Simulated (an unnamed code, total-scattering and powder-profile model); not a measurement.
# NaMnBr₃: G(r) from the structure

Space group Pm-3m (no. 221), a = 5.2218 Å.

| site | atom | x | y | z |
| --- | --- | --- | --- | --- |
| 3c | Br | 0 | 1/2 | 1/2 |
| 1b | Mn | 1/2 | 1/2 | 1/2 |
| 1a | Na | 0 | 0 | 0 |

A made-up structure: cell and coordinates come from a PBEsol relaxation of a made-up starting structure.

Simulated PDF in the usual small-box form: Gaussian pair peaks weighted by bi bj/⟨b⟩² (atomic numbers for X-rays), the baseline −4πρ₀r, resolution damping and a Fourier cut at Qmax. Settings: X-ray weights (bi = Z), Uiso Br 0.006, Mn 0.0084, Na 0.0112 Å², Qmax 24 Å⁻¹, Qdamp 0.03 Å⁻¹, Qbroad 0.017 Å⁻¹, δ₂ 1 Å², r up to 12.0 Å.

Predict G(r) up to 12 Å.

| maximum (Å) | G (Å⁻²) | heaviest pairs near it |
| --- | --- | --- |
| 2.61 | 2.5 | Br–Mn 2.611 Å, 2 per Br on average |
| 3.69 | 7.8 | Br–Br 3.692 Å, 8 per Br on average; Br–Na 3.692 Å, 4 per Br on average |

Weights bi bj/⟨b⟩² an atom pair: Br–Br 1.54, Br–Mn 1.10, Br–Na 0.48, Mn–Mn 0.79, Mn–Na 0.35, Na–Na 0.15.

Maxima of clear prominence from the shortest distance on, r in Å (G in Å⁻²): 2.61 (2.5), 3.69 (7.8), 4.51 (-1.3), 5.22 (2.2), 5.83 (3.5), 6.39 (7.7), 7.39 (3.0), 7.83 (2.0), 8.25 (4.4), 9.05 (-0.6), 9.77 (9.1), 11.07 (4.3), 11.68 (3.1).

```text
 0.90  -0.40   1.00  -0.43   1.10  -0.50   1.20  -0.52
 1.30  -0.57   1.40  -0.63   1.50  -0.65   1.60  -0.71
 1.70  -0.75   1.80  -0.78   1.90  -0.86   2.00  -0.86
 2.10  -0.93   2.20  -0.97   2.30  -0.92   2.40  -0.49
 2.50   1.12   2.60   2.45   2.70   1.44   2.80  -0.37
 2.90  -1.16   3.00  -1.32   3.10  -1.34   3.20  -1.43
 3.30  -1.40   3.40  -1.20   3.50   0.49   3.60   5.11
 3.70   7.76   3.80   4.26   3.90  -0.17   4.00  -1.51
 4.10  -1.77   4.20  -1.82   4.30  -1.65   4.40  -1.49
 4.50  -1.26   4.60  -1.40   4.70  -1.78   4.80  -1.97
 4.90  -2.06   5.00  -1.56   5.10   0.28   5.20   2.12
 5.30   1.27   5.40  -1.14   5.50  -2.07   5.60  -1.60
 5.70   0.53   5.80   3.21   5.90   2.62   6.00  -0.19
 6.10  -1.74   6.20  -0.29   6.30   4.68   6.40   7.66
 6.50   4.06   6.60  -0.84   6.70  -2.58   6.80  -2.90
 6.90  -3.01   7.00  -2.96   7.10  -2.83   7.20  -1.47
 7.30   1.56   7.40   2.97   7.50   0.62   7.60  -1.48
 7.70  -0.16   7.80   1.88   7.90   1.36   8.00  -0.71
 8.10   0.09   8.20   3.62   8.30   3.85   8.40   0.22
 8.50  -2.27   8.60  -2.59   8.70  -2.65   8.80  -2.80
 8.90  -2.04   9.00  -0.71   9.10  -0.77   9.20  -1.86
 9.30  -1.42   9.40  -0.27   9.50  -0.43   9.60   1.53
 9.70   7.13   9.80   8.58   9.90   2.76  10.00  -2.53
10.10  -3.92  10.20  -4.09  10.30  -3.37  10.40  -2.29
10.50  -2.02  10.60  -1.14  10.70   1.03  10.80   1.84
10.90   1.44  11.00   3.17  11.10   4.07  11.20   0.55
11.30  -2.72  11.40  -3.28  11.50  -2.01  11.60   1.51
11.70   3.04  11.80   1.42
```
(pairs of r in Å and G in Å⁻²)

Measured cost: 13 s on 4 threads of Arm Neoverse N1, shared host (unnamed code, cell relaxation, PBEsol, spin-polarised, NaMnBr3, 5 atoms, k-mesh 5×5×5, cutoff 420 eV).

[Logs are printed without paths, hosts, clocks, repeated set-up lines and the standing remarks that a program may print on its own settings, such as how far it seeks lower states.]

[A formula made up here can match a known compound.]
